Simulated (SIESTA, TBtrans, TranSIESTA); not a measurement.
# Green-function transport: 2 layers of BaO(001) between Ca(100) leads (relaxed at zero bias, lead layers held), part 4 of 5

How does 2 layers of BaO(001) between Ca(100) leads (relaxed at zero bias, lead layers held) carry current as the voltage rises? The current runs along the third cell vector; the first and last atoms are layers of the leads.

SIESTA 5.4.2, TranSIESTA 5.4.2 and TBtrans 5.4.2; LDA, numerical atomic orbitals (SZP), PseudoDojo norm-conserving files converted to PSML; Green functions with half-infinite leads (the session's first sound run).

So far, transmission at the Fermi level: step 5 (transmission at zero bias) 0.0868; step 7 (bias -0.3 V) 0.0645; step 9 (bias -0.6 V) 0.0374.

## 10. Self-consistent junction under bias, bias -0.9 V

This step: LDA, numerical atomic orbitals (SZP), PseudoDojo norm-conserving files converted to PSML; open system by non-equilibrium Green functions (TranSIESTA 5.4.2).

The bias moves on to -0.9 V from the last converged density.

The input, DEV.fdf:

```
SystemLabel DEV
NumberOfAtoms 16
NumberOfSpecies 3
%block ChemicalSpeciesLabel
  1 20 Ca
  2 8 O
  3 56 Ba
%endblock ChemicalSpeciesLabel
LatticeConstant 1.0 Ang
%block LatticeVectors
  3.903229 0.000000 0.000000
  0.000000 3.903229 0.000000
  0.000000 0.000000 37.960000
%endblock LatticeVectors
AtomicCoordinatesFormat Ang
%block AtomicCoordinatesAndAtomicSpecies
  0.000000 0.000000 1.380000 1
  1.951615 1.951615 4.140000 1
  0.000000 0.000000 6.900000 1
  1.951615 1.951615 9.660000 1
  0.000001 0.000001 12.340632 1
  1.951615 1.951615 14.937887 1
  1.951615 1.951615 17.592874 2
  0.000001 0.000001 17.577664 3
  -0.000000 -0.000000 20.368214 2
  1.951614 1.951614 20.380376 3
  0.000001 0.000001 23.022227 1
  1.951615 1.951615 25.619849 1
  0.000000 0.000000 28.300000 1
  1.951615 1.951615 31.060000 1
  0.000000 0.000000 33.820000 1
  1.951615 1.951615 36.580000 1
%endblock AtomicCoordinatesAndAtomicSpecies
XC.Functional LDA
XC.Authors PW92
PAO.BasisSize SZP
PAO.EnergyShift 0.01 Ry
PAO.SplitNorm 0.15
Mesh.Cutoff 300 Ry
ElectronicTemperature 300 K
Spin non-polarized
MaxSCFIterations 120
SCF.MustConverge true
SCF.DM.Tolerance 0.002
SCF.H.Tolerance 0.03 eV
TS.SCF.DM.Tolerance 0.0001
TS.SCF.H.Tolerance 3.675e-04 Ry
SCF.Mixer.Method Pulay
SCF.Mixer.Weight 0.05
SCF.Mixer.History 4
WriteMullikenPop 1
%block kgrid.MonkhorstPack
  8 0 0 0.0
  0 8 0 0.0
  0 0 2 0.0
%endblock kgrid.MonkhorstPack
%block TS.Elecs
  Left
  Right
%endblock TS.Elecs
%block TS.Elec.Left
  HS ELEC.TSHS
  DM-init bulk
  chemical-potential Left
  semi-inf-direction -A3
  electrode-position 1
  bulk true
  Eta 0.0001 eV
  Out-of-core true
  tbt.Out-of-core false
%endblock TS.Elec.Left
%block TS.Elec.Right
  HS ELEC.TSHS
  DM-init bulk
  chemical-potential Right
  semi-inf-direction +A3
  electrode-position end -1
  bulk true
  Eta 0.0001 eV
  Out-of-core true
  tbt.Out-of-core false
%endblock TS.Elec.Right
%block TS.ChemPots
  Left
  Right
%endblock TS.ChemPots
%block TS.ChemPot.Left
  mu V/2
  contour.eq
    begin
      C-Left
      T-Left
    end
%endblock TS.ChemPot.Left
%block TS.Contour.C-Left
  part circle
  from -70.0 eV + V/2 to -10 kT + V/2
  points 40
  method g-legendre
%endblock TS.Contour.C-Left
%block TS.Contour.T-Left
  part tail
  from prev to inf
  points 10
  method g-fermi
%endblock TS.Contour.T-Left
%block TS.ChemPot.Right
  mu -V/2
  contour.eq
    begin
      C-Right
      T-Right
    end
%endblock TS.ChemPot.Right
%block TS.Contour.C-Right
  part circle
  from -70.0 eV - V/2 to -10 kT - V/2
  points 40
  method g-legendre
%endblock TS.Contour.C-Right
%block TS.Contour.T-Right
  part tail
  from prev to inf
  points 10
  method g-fermi
%endblock TS.Contour.T-Right
TS.Elecs.Neglect.Principal true
TS.Contours.Eq.Pole 2.5 eV
%block TS.Contours.nEq
  neq
%endblock TS.Contours.nEq
%block TS.Contour.nEq.neq
  part line
  from -|V|/2 - 5 kT to |V|/2 + 5 kT
  delta 0.02 eV
  method mid-rule
%endblock TS.Contour.nEq.neq
Diag.ParallelOverK true
SaveElectrostaticPotential true
DM.UseSaveDM true
SolutionMethod transiesta
TS.Voltage -0.9 eV
TS.SCF.dQ.Converge false
TS.Contours.nEq.Eta 0.005 eV
```

Run with:

```sh
OMP_NUM_THREADS=1 mpirun -n 4 siesta DEV.fdf > main.scf-0.9.out
```

What it wrote:

```text
[...]
initatomlists: Number of atoms, orbitals, and projectors:     16   130   278
siesta: k-grid: Number of k-points = 77
ts: Voltage                                         =   -0.9000 Volts
Attempting to read DM, EDM from TSDE file... Succeeded...
InitMesh: MESH = 48 x 48 x 400 = 921600
[...]
iscf     Eharris(eV)        E_KS(eV)     FreeEng(eV)     dDmax    Ef(eV) dHmax(eV)
[...]
ts-scf:   13   -18552.451728   -18552.451129   -18552.451129  0.000232 -3.328218  0.005868
ts-q:    71.560    39.531     0.458    39.531     0.459  0.828E-02
[...]
ts-scf:   15   -18552.452999   -18552.451051   -18552.451051  0.000175 -3.328218  0.005635
ts-q:    71.560    39.531     0.458    39.531     0.459  0.860E-02
ts-scf:   16   -18552.450636   -18552.450846   -18552.450846  0.000066 -3.328218  0.004426
[...]
SCF Convergence by DM+H criterion
max |DM_out - DM_in|         :     0.0000664737
max |H_out - H_in|      (eV) :     0.0044263061
     Q(TS) - Q(dev)          :     0.0086009206
SCF cycle converged after 16 iterations
Total charge                  [Q]  :    152.00860
Excess charge                [dQ]  :  8.60092E-03
siesta:         Total =  -15038.051068
siesta:         Fermi =      -3.328218
Job completed
```

Run time: 50 s. Hardware: 4 MPI ranks of Arm Neoverse V1, shared host; peak memory 1 GiB.

Electrostatic, planar mean. The potential energy less that at 0 V, bias -0.9 V by z:

```csv
z (Å),"potential energy less that at 0 V, bias -0.9 V (eV)"
0,-0.450
1,-0.450
2,-0.450
3,-0.450
4,-0.450
5,-0.450
6,-0.451
7,-0.451
8,-0.452
9,-0.448
10,-0.422
11,-0.417
12,-0.416
13,-0.338
14,-0.369
15,-0.416
16,-0.244
17,-0.0637
18,0.0289
19,0.162
20,0.276
21,0.336
22,0.403
23,0.434
24,0.418
25,0.418
26,0.432
27,0.440
28,0.444
29,0.447
30,0.448
31,0.449
32,0.450
33,0.450
34,0.451
35,0.451
36,0.452
37,0.452
```

The open region is not held to a fixed charge; it ends 0.0086 electron over neutrality, which is small. Between means over 1.5 Å inside either lead (below z = 14.9 and above 23.0 Å) the potential energy changes by 89.9 % of the bias.

## 11. The series together

Results by setting:

```csv
bias (V),excess charge of the open region (e)
-0.9,0.0086
-0.6,0.00844
-0.3,0.00869
```

The runs together. The potential energy less that at 0 V by z:

```csv
z (Å),-0.9 (eV),-0.6 (eV),-0.3 (eV)
0,-0.450,-0.3,-0.150
2,-0.450,-0.301,-0.152
4,-0.450,-0.302,-0.153
6,-0.451,-0.304,-0.155
8,-0.452,-0.306,-0.158
10,-0.422,-0.281,-0.150
12,-0.416,-0.274,-0.139
14,-0.369,-0.236,-0.131
16,-0.244,-0.158,-0.115
18,0.0289,0.0455,-0.0242
20,0.276,0.208,0.0791
22,0.403,0.271,0.135
24,0.418,0.277,0.143
26,0.432,0.280,0.142
28,0.444,0.298,0.153
30,0.448,0.298,0.154
32,0.450,0.300,0.154
34,0.451,0.301,0.153
36,0.452,0.302,0.152
```

## 12. Transmission and current under bias, bias -0.9 V

This step: LDA, numerical atomic orbitals (SZP), PseudoDojo norm-conserving files converted to PSML; open system by non-equilibrium Green functions (TBtrans 5.4.2).

The input, TBT.fdf:

```
TS.Voltage -0.9 eV
%block TBT.k
  14 0 0 0.0
  0 14 0 0.0
  0 0 1 0.0
%endblock TBT.k
%block TBT.Contour.line
  from -1.02 eV to 1.02 eV
  delta 0.04 eV
  method mid-rule
%endblock TBT.Contour.line
TBT.T.Bulk true
TBT.DOS.Gf true
TBT.T.Eig 0
TBT.Elecs.Eta 0.0001 eV
%include DEV.fdf
```

Run with:

```sh
OMP_NUM_THREADS=1 mpirun -n 4 tbtrans TBT.fdf > main.tbt-0.9.out
```

What it wrote:

```text
[set-up: chosen lines alone; mixer, timer, moment and ruler lines and repeats of a warning are left out throughout]
                           *  WELCOME TO TBtrans  *
reinit: Reading from file TBT.fdf
reinit: System Label: DEV
tbt: Number of transport k-points = 100
tbt: Electronic temperature (reference)             =  300.0000 K
tbt: Voltage                                        =   -0.9000 Volts
tbt:           >> Electrodes <<
tbt: >> Left
tbt:   Chemical shift                               =   -0.450000 eV
[...]
tbt:   Chemical shift                               =    0.450000 eV
tbt:   Electronic temperature                       =  300.000000 K
tbt:   Electrode self-energy imaginary Eta          =  0.1000E-03 eV
ts:              >> TBtrans contour <<
 Left principal cell is perfect!
 Right principal cell is perfect!
Region (8): [A]-device
  [ 5 -- 12 ]
  [ 1 -- 4 ]
  [ 13 -- 16 ]
  [ 8 -- 12 ]
Region (2): [TRI] device region
tbt: [memory] sum of electrode and sparse: 1.086 MB
tbt: Estimated file size of DEV.TBT.nc: 2.594 MB
[...]
Currents (ensure entire Fermi function window):
Left -> Right, V [V] / I [A]: -.900000     V / -.147707E-05 A
Left -> Right, V [V] / P [W]: -.900000     V / -.621094E-06 W
```

Wall time 8 s (4 MPI ranks); peak memory 0.19 GiB.

One spin; bias -0.9 V. Table of transmission by energy, zero at the mean Fermi level:

```csv
energy (eV),transmission
-1.000,0.0531
-0.920,0.0532
-0.800,0.0537
-0.720,0.0554
-0.600,0.0548
-0.520,0.0581
-0.480,0.0596
-0.440,0.0595
-0.320,0.0521
-0.240,0.0408
-0.160,0.0391
-0.080,0.0457
-0.040,0.0364
0.000,0.0327
0.040,0.0362
0.080,0.0448
0.160,0.0367
0.240,0.0357
0.320,0.0404
0.440,0.0437
0.520,0.0415
0.600,0.0534
0.640,0.0553
0.720,0.0502
0.800,0.0480
0.880,0.0709
0.920,0.0595
1.000,0.0451
```

The current is -2.95 μA for both spins, so I/V is 0.0424 G0. TBtrans prints one spin, half of that.

## 13. Side by side

The runs compared:

```csv
bias (V),"current (A, both spins)"
-0.9,-2.95e-6
-0.6,-2.28e-6
-0.3,-1.32e-6
```

The runs together. The transmission by energy, zero at the mean Fermi level:

```csv
energy (eV),-0.9,-0.6,-0.3
-1.000,0.0531,0.0584,0.0624
-0.920,0.0532,0.0566,0.0604
-0.800,0.0537,0.0571,0.0631
-0.720,0.0554,0.0574,0.0679
-0.600,0.0548,0.0598,0.0649
-0.520,0.0581,0.0629,0.0637
-0.480,0.0596,0.0613,0.0634
-0.440,0.0595,0.0629,0.0739
-0.320,0.0521,0.0620,0.0609
-0.240,0.0408,0.0620,0.0711
-0.160,0.0391,0.0555,0.0642
-0.080,0.0457,0.0477,0.0704
-0.040,0.0364,0.0354,0.0649
0.000,0.0327,0.0374,0.0645
0.040,0.0362,0.0411,0.0490
0.080,0.0448,0.0478,0.0441
0.160,0.0367,0.0402,0.0347
0.240,0.0357,0.0483,0.0387
0.320,0.0404,0.0360,0.0388
0.440,0.0437,0.0494,0.0350
0.520,0.0415,0.0359,0.0355
0.600,0.0534,0.0408,0.0372
0.640,0.0553,0.0402,0.0449
0.720,0.0502,0.0463,0.0421
0.800,0.0480,0.0463,0.0406
0.880,0.0709,0.0511,0.0362
0.920,0.0595,0.0642,0.0354
1.000,0.0451,0.0696,0.0530
```

## 14. Current against voltage

This step: LDA, numerical atomic orbitals (SZP), PseudoDojo norm-conserving files converted to PSML; open system by non-equilibrium Green functions (SIESTA post-processed).

The currents of all voltages are gathered, beside the estimate that a fixed zero-bias T(E) would give.

Current through one cell, both spins against bias:

```csv
bias (V),self-consistent (μA),from the zero-bias transmission (μA)
0.000,0,0
-0.300,-1.32,-2.11
-0.600,-2.28,-3.96
-0.900,-2.95,-5.45
```

(Part 4 of 5 ends here.)

[Logs are printed without paths, hosts, clocks, repeated set-up lines and the standing remarks that a program may print on its own settings, such as how far it seeks lower states.]

[Hosts, paths, dates, database ids (printed as entryN), source tags and the programs' standing remarks are cut or masked in the printed files.]

[The hand estimate by Mott's formula is printed only where it lies within 25 % of the full integral.]
